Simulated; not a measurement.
**Simulated STM of Pb(110) with every third atom of each close-packed row removed**

Wanted: filled- and empty-state images of Pb(110) with every third atom of each close-packed row removed.

Calculated with an electronic-structure code; plane-wave DFT, PBE-D3(BJ), built-in PAW, in the first sound run; inputs show where later runs differ.

## (1) Set-up

The cell holds 14 atoms: 14 Pb. Its edges and angles: a = 4.950 Å, b = 10.501 Å, c = 24.000 Å, α = 90.0°, β = 90.0°, γ = 90.0°. Vacuum lies along c.

## (2) Relaxing the slab

The structure is relaxed first, because levels and dipoles at a surface follow the positions of the outer atoms.

File input.yaml:

```yaml
crystal:
  lattice:
    - [4.95, 0.0, 0.0]
    - [0.0, 10.5005357006, 0.0]
    - [0.0, 0.0, 24.0003571337]
  atoms:
    - { symbol: Pb, position: [0.0, 0.0, 0.3541613965] }
    - { symbol: Pb, position: [0.0, 0.33333333, 0.3541613965] }
    - { symbol: Pb, position: [0.0, 0.66666667, 0.3541613965] }
    - { symbol: Pb, position: [0.5, 0.16666667, 0.4270806983] }
    - { symbol: Pb, position: [0.5, 0.5, 0.4270806983] }
    - { symbol: Pb, position: [0.5, 0.83333333, 0.4270806983] }
    - { symbol: Pb, position: [0.0, 0.0, 0.5] }
    - { symbol: Pb, position: [0.0, 0.33333333, 0.5] }
    - { symbol: Pb, position: [0.0, 0.66666667, 0.5] }
    - { symbol: Pb, position: [0.5, 0.16666667, 0.5729193017] }
    - { symbol: Pb, position: [0.5, 0.5, 0.5729193017] }
    - { symbol: Pb, position: [0.5, 0.83333333, 0.5729193017] }
    - { symbol: Pb, position: [0.0, 0.0, 0.6458386035] }
    - { symbol: Pb, position: [0.0, 0.33333333, 0.6458386035] }
kpoints:
  mp_grid: { grid: [6, 3, 1] }
hamiltonian:
  xc: pbe
  dispersion: d3bj
scf:
  occupations: { method: fermi_dirac, width: 0.1 }
  convergence: { dr2_threshold: 1.0e-08 }
efield:
  axis: 3
  dipole_correction: true
  ramp_position: 0.97
  ramp_width: 0.06
relax:
  f_tol: 0.015
  max_steps: 90
  constraints: [{ sites: [0, 1, 2, 3, 4, 5] }]
output:
  write_potential: true
  write_density: true
  volumetric_format: npy
```

The run is started by

```bash
$ dft run input.yaml --threads 4 --pin off --max-ram 12288MiB --backend cpu --events-out ev --progress --plain --runs-dir out
```

Numbers of over 12 decimals in the logs are rounded to 6 here.

Output:

```text
Engine: dft, aarch64-unknown-linux-gnu
Pseudopotentials: kind: paw
Pseudopotential: Pb, paw, valence charge 14, recommended cutoff 420 eV (normal), Pb.paw
Functional definition: PBE
  parameter kappa = 0.804
  parameter beta = 0.066725
  exchange = pbe_x(kappa = kappa, mu = beta*pi^2/3)
  correlation = pbe_c(beta = beta)
Crystal: 14 atoms, lattice volume = 1247.482 Å³
Basis set: ecut = 420 eV, 24423 PW (Γ), exchange–correlation on 72×144×324 points (8 copies of the dense FFT grid, shifted against one another)
Bands: 118, of which v1, the nominal top of the filled ones, is band 98 counted from 1 (97 counted from 0)
Symmetry: 4 space group operations
Space group: Pmm2 (ITA 25), of the structure as read, at distance tolerance 1.1e-4 Å
k-points: 8 of 18
Non-local potential: Pb, projectors of the file, l = 0: 2, l = 1: 2, l = 2: 2, l = 3: 2
PAW form: soft (Blöchl's): semilocal exchange-correlation on the pseudo side does not see the compensation charge
PAW one-centre angular grid: Pb, 590 points (default); XC on 64 Gauss nodes
Initial density: superposition of atomic densities (neutral atoms: chi_scale 0, normalization atom), corrected by the library's trained network
Initial wavefunctions: pseudopotential atomic-orbital guess
Functional: x = pbe(κ = 0.804, μ = 0.219515), c = pbe(β = 0.066725)
SCF iter   1: F=—  HF=-166691.429178 eV  |F-HF|=—  |Δ(HF+E_count)|=         —  Δρ=9.58e-4  dr2=8.21e-2  ethr=1.77e-3  p=-0.001 e·Å  D=-1.57e-4 V/Å  ΔV_dip=0.00 eV  dr2_dipole=7.62e-3  V_vac-E_F(+/−)=3.56/3.56 eV  ⟨swp⟩=8.1  Hψ=3931  notcnv=0  defer=4
efield: sawtooth ramp at fractional position 0.9700 (set: `efield.ramp_position`, or a place that a band, a saddle search or an elastic batch's reference lends), width 0.0600; the density the first Hamiltonian is built on has a dipole p = -0.001 e·Å; the dipole correction subtracts the counter field D = -1.57e-4 V/Å, which shifts the + side's vacuum level by +0.00 eV against the − side's; the planar-averaged density in the ramp window peaks in size at 1.5e-5 e/Å³
preconditioner: auto → LDOS  [metal: Δε(μ)=0.006 eV  Ē_g=15.472 eV  σ=0.100 eV  W_gap=0.01  n_scr=178 (ndim 8)  ℏωp=14.7 eV  f_vac=0.581  D(μ)=9.10/eV (n_scr^D=22)  β→1.0]
SCF iter   2: F=—  HF=-166691.430590 eV  |F-HF|=—  |Δ(HF+E_count)|=   1.41e-3  Δρ=4.53e-4  dr2=4.31e-3  ethr=4.19e-5  p=-0.006 e·Å  D=-8.71e-4 V/Å  ΔV_dip=0.02 eV  dr2_dipole=5.10e-5  V_vac-E_F(+/−)=3.63/3.61 eV  ⟨swp⟩=3.0  Hψ=2002  notcnv=0  defer=5
SCF iter   3: F=—  HF=-166691.431114 eV  |F-HF|=—  |Δ(HF+E_count)|=   5.25e-4  Δρ=3.15e-4  dr2=2.34e-3  ethr=2.20e-6  p=-0.004 e·Å  D=-6.16e-4 V/Å  ΔV_dip=0.01 eV  dr2_dipole=4.61e-6  V_vac-E_F(+/−)=3.63/3.62 eV  ⟨swp⟩=2.1  Hψ=1732  notcnv=0  defer=5
SCF iter   4: F=—  HF=-166691.430608 eV  |F-HF|=—  |Δ(HF+E_count)|=   5.06e-4  Δρ=9.27e-5  dr2=2.64e-4  ethr=1.19e-6  p=-0.004 e·Å  D=-5.21e-4 V/Å  ΔV_dip=0.01 eV  dr2_dipole=7.72e-7  V_vac-E_F(+/−)=3.64/3.62 eV  ⟨swp⟩=2.2  Hψ=1675  notcnv=0  defer=5
SCF iter   5: F=—  HF=-166691.430574 eV  |F-HF|=—  |Δ(HF+E_count)|=   3.36e-5  Δρ=3.03e-5  dr2=2.86e-5  ethr=1.35e-7  p=-0.003 e·Å  D=-4.49e-4 V/Å  ΔV_dip=0.01 eV  dr2_dipole=1.99e-9  V_vac-E_F(+/−)=3.64/3.63 eV  ⟨swp⟩=3.0  Hψ=1903  notcnv=0  defer=5
SCF iter   6: F=—  HF=-166691.430557 eV  |F-HF|=—  |Δ(HF+E_count)|=   1.75e-5  Δρ=5.52e-6  dr2=7.87e-7  ethr=1.46e-8  p=-0.003 e·Å  D=-4.26e-4 V/Å  ΔV_dip=0.01 eV  dr2_dipole=2.96e-9  V_vac-E_F(+/−)=3.64/3.63 eV  ⟨swp⟩=2.1  Hψ=1682  notcnv=0  defer=5
SCF iter   7: F=—  HF=-166691.430996 eV  |F-HF|=—  |Δ(HF+E_count)|=   4.39e-4  Δρ=1.51e-6  dr2=5.11e-8  ethr=4.01e-10  p=-0.003 e·Å  D=-4.19e-4 V/Å  ΔV_dip=0.01 eV  dr2_dipole=2.90e-9  V_vac-E_F(+/−)=3.64/3.63 eV  ⟨swp⟩=2.0  Hψ=1750  notcnv=0  defer=5
SCF iter   8: F=-166691.430996 eV  HF=-166691.430996 eV  |F-HF|=3.11e-9  |Δ(HF+E_count)|=   2.96e-8  Δρ=5.32e-7  dr2=5.66e-9  ethr=5.10e-12  p=-0.003 e·Å  D=-4.17e-4 V/Å  ΔV_dip=0.01 eV  dr2_dipole=3.99e-11  V_vac-E_F(+/−)=3.64/3.63 eV  ⟨swp⟩=10.8  Hψ=7001  notcnv=0
SCF 1 converged in 8 iterations: F = -166691.430996 eV  dr2 = 5.66e-9
  greatest PAW one-centre occupation: 0.979 electrons in one spin orbital (limit 2), on the Pb atom at site 13 (counted from 0), in its partial waves of l = 2
relax step   1: F+E_penalty+E_count = -166691.43099604 eV  Δ(F+E_penalty+E_count) = +0.000e0 eV  max|allowed force component| = 4.282e-1 eV/Å  Δτ_max = 0.0000 Å  (8 SCF iters, accepted)
Initial density: handed on by an earlier stage of this run
Initial wavefunctions: those handed on with the density
iter 1 solved again at ethr=1.16e-5 eV; its pass at ethr=3.10e-3 eV (dr2=2.28e-2 eV) is discarded
SCF iter   1: F=—  HF=-166691.498840 eV  |F-HF|=—  |Δ(HF+E_count)|=         —  Δρ=9.09e-4  dr2=2.39e-2  ethr=1.16e-5  p=-0.003 e·Å  D=-4.17e-4 V/Å  ΔV_dip=0.01 eV  dr2_dipole=3.75e-3  V_vac-E_F(+/−)=3.64/3.63 eV  ⟨swp⟩=1.9  Hψ=3521  notcnv=0  defer=5
efield: sawtooth ramp at fractional position 0.9700 (set: `efield.ramp_position`, or a place that a band, a saddle search or an elastic batch's reference lends), width 0.0600; the density the first Hamiltonian is built on has a dipole p = -0.003 e·Å; the dipole correction subtracts the counter field D = -4.17e-4 V/Å, which shifts the + side's vacuum level by +0.01 eV against the − side's; the planar-averaged density in the ramp window peaks in size at 4.9e-7 e/Å³
preconditioner: auto → LDOS  [metal: Δε(μ)=0.004 eV  Ē_g=15.529 eV  σ=0.100 eV  W_gap=0.01  n_scr=178 (ndim 8)  ℏωp=14.7 eV  f_vac=0.587  D(μ)=9.24/eV (n_scr^D=22)  β→1.0]
SCF iter   2: F=—  HF=-166691.496744 eV  |F-HF|=—  |Δ(HF+E_count)|=   2.10e-3  Δρ=2.68e-4  dr2=1.26e-3  ethr=1.16e-5  p=-0.015 e·Å  D=-2.22e-3 V/Å  ΔV_dip=0.05 eV  dr2_dipole=1.10e-4  V_vac-E_F(+/−)=3.68/3.63 eV  ⟨swp⟩=2.6  Hψ=1681  notcnv=0  defer=5
SCF iter   3: F=—  HF=-166691.496813 eV  |F-HF|=—  |Δ(HF+E_count)|=   6.90e-5  Δρ=1.51e-4  dr2=4.43e-4  ethr=6.43e-7  p=-0.016 e·Å  D=-2.35e-3 V/Å  ΔV_dip=0.06 eV  dr2_dipole=8.29e-6  V_vac-E_F(+/−)=3.68/3.63 eV  ⟨swp⟩=2.0  Hψ=1736  notcnv=0  defer=5
SCF iter   4: F=—  HF=-166691.496704 eV  |F-HF|=—  |Δ(HF+E_count)|=   1.09e-4  Δρ=2.81e-5  dr2=1.64e-5  ethr=2.26e-7  p=-0.016 e·Å  D=-2.28e-3 V/Å  ΔV_dip=0.05 eV  dr2_dipole=7.72e-7  V_vac-E_F(+/−)=3.68/3.63 eV  ⟨swp⟩=2.0  Hψ=1725  notcnv=0  defer=5
SCF iter   5: F=—  HF=-166691.497133 eV  |F-HF|=—  |Δ(HF+E_count)|=   4.29e-4  Δρ=1.74e-5  dr2=7.17e-6  ethr=8.35e-9  p=-0.016 e·Å  D=-2.25e-3 V/Å  ΔV_dip=0.05 eV  dr2_dipole=3.50e-7  V_vac-E_F(+/−)=3.68/3.63 eV  ⟨swp⟩=2.1  Hψ=1755  notcnv=0  defer=5
[...]
SCF iter   6: F=-166691.503871 eV  HF=-166691.503871 eV  |F-HF|=7.95e-9  |Δ(HF+E_count)|=   3.11e-8  Δρ=4.94e-7  dr2=6.11e-9  ethr=5.10e-12  p=-0.012 e·Å  D=-1.77e-3 V/Å  ΔV_dip=0.04 eV  dr2_dipole=2.26e-10  V_vac-E_F(+/−)=3.67/3.63 eV  ⟨swp⟩=8.5  Hψ=7624  notcnv=0
SCF 3 converged in 6 iterations: F = -166691.503871 eV  dr2 = 6.11e-9
  greatest PAW one-centre occupation: 0.979 electrons in one spin orbital (limit 2), on the Pb atom at site 1 (counted from 0), in its partial waves of l = 2
relax step   3: F+E_penalty+E_count = -166691.50387128 eV  Δ(F+E_penalty+E_count) = -6.739e-3 eV  max|allowed force component| = 3.170e-2 eV/Å  Δτ_max = 0.0292 Å  (6 SCF iters, accepted)
[...]
relax step   4: F+E_penalty+E_count = -166691.50187301 eV  Δ(F+E_penalty+E_count) = +1.998e-3 eV  max|allowed force component| = 1.020e-1 eV/Å  Δτ_max = 0.0271 Å  (6 SCF iters, rejected (line search))
SCF iter   1: F=—  HF=-166691.504358 eV  |F-HF|=—  |Δ(HF+E_count)|=         —  Δρ=1.22e-4  dr2=7.87e-4  ethr=3.46e-6  p=-0.009 e·Å  D=-1.34e-3 V/Å  ΔV_dip=0.03 eV  dr2_dipole=1.50e-4  V_vac-E_F(+/−)=3.66/3.63 eV  ⟨swp⟩=3.4  Hψ=2325  notcnv=0  defer=6
efield: sawtooth ramp at fractional position 0.9700 (set: `efield.ramp_position`, or a place that a band, a saddle search or an elastic batch's reference lends), width 0.0600; the density the first Hamiltonian is built on has a dipole p = -0.009 e·Å; the dipole correction subtracts the counter field D = -1.34e-3 V/Å, which shifts the + side's vacuum level by +0.03 eV against the − side's; the planar-averaged density in the ramp window peaks in size at 3.4e-7 e/Å³
preconditioner: auto → LDOS  [metal: Δε(μ)=0.004 eV  Ē_g=15.515 eV  σ=0.100 eV  W_gap=0.01  n_scr=178 (ndim 8)  ℏωp=14.7 eV  f_vac=0.586  D(μ)=9.21/eV (n_scr^D=22)  β→1.0]
SCF iter   2: F=—  HF=-166691.504274 eV  |F-HF|=—  |Δ(HF+E_count)|=   8.41e-5  Δρ=3.79e-5  dr2=2.80e-5  ethr=4.02e-7  p=-0.011 e·Å  D=-1.61e-3 V/Å  ΔV_dip=0.04 eV  dr2_dipole=2.03e-6  V_vac-E_F(+/−)=3.67/3.63 eV  ⟨swp⟩=2.0  Hψ=1238  notcnv=0  defer=6
SCF iter   3: F=—  HF=-166691.504265 eV  |F-HF|=—  |Δ(HF+E_count)|=   8.99e-6  Δρ=2.76e-5  dr2=1.31e-5  ethr=1.43e-8  p=-0.011 e·Å  D=-1.64e-3 V/Å  ΔV_dip=0.04 eV  dr2_dipole=3.63e-7  V_vac-E_F(+/−)=3.67/3.63 eV  ⟨swp⟩=2.4  Hψ=1757  notcnv=0  defer=6
SCF iter   4: F=—  HF=-166691.504701 eV  |F-HF|=—  |Δ(HF+E_count)|=   4.36e-4  Δρ=4.77e-6  dr2=4.28e-7  ethr=6.68e-9  p=-0.011 e·Å  D=-1.63e-3 V/Å  ΔV_dip=0.04 eV  dr2_dipole=1.38e-9  V_vac-E_F(+/−)=3.67/3.63 eV  ⟨swp⟩=2.0  Hψ=1726  notcnv=0  defer=6
SCF iter   5: F=—  HF=-166691.504701 eV  |F-HF|=—  |Δ(HF+E_count)|=   3.00e-7  Δρ=1.39e-6  dr2=4.51e-8  ethr=2.18e-10  p=-0.011 e·Å  D=-1.63e-3 V/Å  ΔV_dip=0.04 eV  dr2_dipole=3.04e-9  V_vac-E_F(+/−)=3.67/3.63 eV  ⟨swp⟩=2.0  Hψ=1739  notcnv=0  defer=6
SCF iter   6: F=-166691.504701 eV  HF=-166691.504701 eV  |F-HF|=1.08e-9  |Δ(HF+E_count)|=   1.66e-8  Δρ=4.66e-7  dr2=4.44e-9  ethr=5.10e-12  p=-0.011 e·Å  D=-1.62e-3 V/Å  ΔV_dip=0.04 eV  dr2_dipole=1.18e-10  V_vac-E_F(+/−)=3.67/3.63 eV  ⟨swp⟩=10.0  Hψ=6695  notcnv=0
SCF 5 converged in 6 iterations: F = -166691.504701 eV  dr2 = 4.44e-9
relax step   5: F+E_penalty+E_count = -166691.50470086 eV  Δ(F+E_penalty+E_count) = -8.296e-4 eV  max|allowed force component| = 7.638e-3 eV/Å  Δτ_max = 0.0115 Å  (6 SCF iters, accepted)
NSCF: frozen V_eff on 8 k-points
the band table was solved once a step of the walk had ended and its energy, with any forces and stress, was formed, with the checks that follow a solve (4331 applications of the Hamiltonian). They found nothing against the state; the energy, forces and stress were not computed again (output.eigenvalues in the input reference)
WARN: The output density's exchange-correlation potential varies sharply where the density is thin. Do not read a vacuum level from v_tot or v_xc, or from such a field of the output density. On a cell that repeats whose density bears no net charge and no dipole along the vacuum's axis use v_es (v_loc + v_h of the components); under efield.dipole_correction with no amplitude use v_es + v_field, which holds any externa [...]
SCF converged after 6 iterations
Free energy (F): -166691.504701 eV
Harris-Foulkes:  -166691.504701 eV  (|F-HF|=1.08e-9)
Internal energy: -166691.210518 eV  (E = F + TS)
E sigma→0 (E₀):  -166691.357609 eV
Entropy (-TS):   -0.294183 eV (-21.013 meV/atom)
Fermi energy:    1.325674 eV
Dipole field:    D = -0.001617 V/Å  (p = -0.011151 e·Å, saw-weighted, corrected)
Work function:   Φ+ = 3.6686 eV   Φ− = 3.6298 eV
Levels:          The Fermi level and band energies are counted from a zero that moves with the ramp; work functions are not
--- Per-component energies (eV) ---
  E_band       = -2392.717482
  E_kinetic    = 4035.491956
  E_local      = -131293.872234  (includes V_loc(G=0)·N_el)
  E_nonlocal   = 4893.239155
  E_hartree    = 63252.113294
  E_xc         = -3083.483598
  E_vxc        = -1844.640032  (∫ρ·V_xc dr)
  E_paw        = -145678.173843  (= ΣΔE_a)
  E_vpaw       = -4687.071700  (= ΣTr[D̂ρ^β])
  E_aug_tail   = 0.000677  (compensation charges beyond the density's cutoff)
  E_efield     = 0.000009  (sawtooth field / dipole correction)
  E_vefield    = -0.086283  (∫n·V_field dr)
  E_ewald      = 41187.454909
  E_disp       = -3.980843  (pairwise vdW)
  E_smearing   = -0.294183  (= −TS)
  E_closure    = 0.000000  (closes the sum)
  Σ components = -166691.504701   (vs F -166691.504701, Δ=0.00e0)
--- Forces (eV/Å), atoms counted from 1 ---
  atom   1  Pb     0.00000000     0.09138103     0.12541626
  atom   2  Pb     0.00000000    -0.09138103     0.12541626
  atom   3  Pb     0.00000000     0.00000000     0.21207543
  atom   4  Pb     0.00000000    -0.00000000    -0.22763988
  atom   5  Pb     0.00000000    -0.03641133    -0.11903910
  atom   6  Pb     0.00000000     0.03641133    -0.11903910
  atom   7  Pb     0.00000000     0.00686735     0.00173330
  atom   8  Pb     0.00000000    -0.00686735     0.00173330
  atom   9  Pb     0.00000000    -0.00000000    -0.00052248
  atom  10  Pb     0.00000000     0.00000000     0.00763845
  atom  11  Pb     0.00000000    -0.00232686    -0.00262131
  atom  12  Pb     0.00000000     0.00232686    -0.00262131
  atom  13  Pb     0.00000000    -0.00334364    -0.00126649
  atom  14  Pb     0.00000000     0.00334364    -0.00126649
  max |Σ_I F_I| component: 3.16e-6 eV/Å
--- Band table (eV; the first three rows and the last of 8) ---
  k-point 0: bands = [... 94 lower, 0.4360, 0.4950, 1.1221, 1.4416, 1.6214, 1.8785, 1.9470, 2.1087, ... 16 higher]
  k-point 1: bands = [... 94 lower, 0.5875, 0.8318, 0.8405, 1.2683, 1.4999, 1.8958, 2.1146, 2.1645, ... 16 higher]
  k-point 2: bands = [... 94 lower, 0.4742, 1.2390, 1.2796, 1.3254, 1.4930, 1.5405, 1.5532, 1.8744, ... 16 higher]
  k-point 7: bands = [... 94 lower, 0.6782, 0.7125, 0.7727, 0.7801, 1.0340, 1.3285, 1.9910, 2.2613, ... 16 higher]
--- Relaxed structure (5 steps of the walk, 4 accepted, 0 SCFs on fresh bases) ---
  F+E_penalty+E_count = -166691.50470086 eV   max|allowed force component| = 7.638e-3 eV/Å
  atoms:
    - { symbol: Pb, position: [0.0, 1.666666669754489e-9, 0.3541613965] }
    - { symbol: Pb, position: [0.0, 0.333333, 0.3541613965] }
    - { symbol: Pb, position: [0.0, 0.666667, 0.3541613965] }
    - { symbol: Pb, position: [0.5, 0.166667, 0.4270806983] }
    - { symbol: Pb, position: [0.5, 0.500000, 0.4270806983] }
    - { symbol: Pb, position: [0.5, 0.833333, 0.4270806983] }
    - { symbol: Pb, position: [0, 2.8110566391472186e-5, 0.499815] }
    - { symbol: Pb, position: [0, 0.333305, 0.499815] }
    - { symbol: Pb, position: [0.0, 0.666667, 0.499312] }
    - { symbol: Pb, position: [0.5, 0.166667, 0.573775] }
    - { symbol: Pb, position: [0.5, 0.497244, 0.571365] }
    - { symbol: Pb, position: [0.5, 0.836090, 0.571365] }
    - { symbol: Pb, position: [0, 0.00320359, 0.641015] }
    - { symbol: Pb, position: [0, 0.330130, 0.641015] }
```

Run time: 3 min. Hardware: 4 threads of Arm Neoverse V1, shared host; peak memory 3 GiB.

Step by step:

| step | energy less that of the first step (eV) | largest force component (eV/Å) |
| --- | --- | --- |
| 1 | 0.0000 | 0.4282 |
| 2 | -0.0661 | 0.0990 |
| 3 | -0.0729 | 0.0317 |
| 4 | -0.0709 | 0.1020 |
| 5 | -0.0737 | 0.0076 |

Relaxation step 4 was tried and not accepted.

Forces are held to the 4 operations that the run works with; a distortion that breaks them can't arise in this run.

The atoms that moved most (Å):

| atom | dx | dy | dz | length |
| --- | --- | --- | --- | --- |
| Pb13 | 0.000 | 0.034 | -0.116 | 0.121 |
| Pb14 | 0.000 | -0.034 | -0.116 | 0.121 |
| Pb12 | 0.000 | 0.029 | -0.037 | 0.047 |
| Pb11 | 0.000 | -0.029 | -0.037 | 0.047 |
| Pb10 | 0.000 | 0.000 | 0.021 | 0.021 |
| Pb9 | 0.000 | 0.000 | -0.017 | 0.017 |

This step gave:

```yaml
energy_at_zero_smearing: -166691.3576 eV
work_function_upper_face: 3.669 eV
work_function_lower_face: 3.630 eV
dipole_along_the_normal: -0.01115 e·Å
step_between_the_vacuum_levels: 0.03883 eV
```

The relaxation took 5 steps and lowered the energy by 0.074 eV; the largest force on the free atoms ends at 0.0076 eV/Å.

The work function of the upper face is 3.67 eV.

(Part 1 of 3 ends here.)

[Logs are printed without paths, hosts, clocks, repeated set-up lines and the standing remarks that a program may print on its own settings, such as how far it seeks lower states.]

[Hosts, paths, dates, database ids (printed as entryN), source tags and the programs' standing remarks are cut or masked in the printed files.]
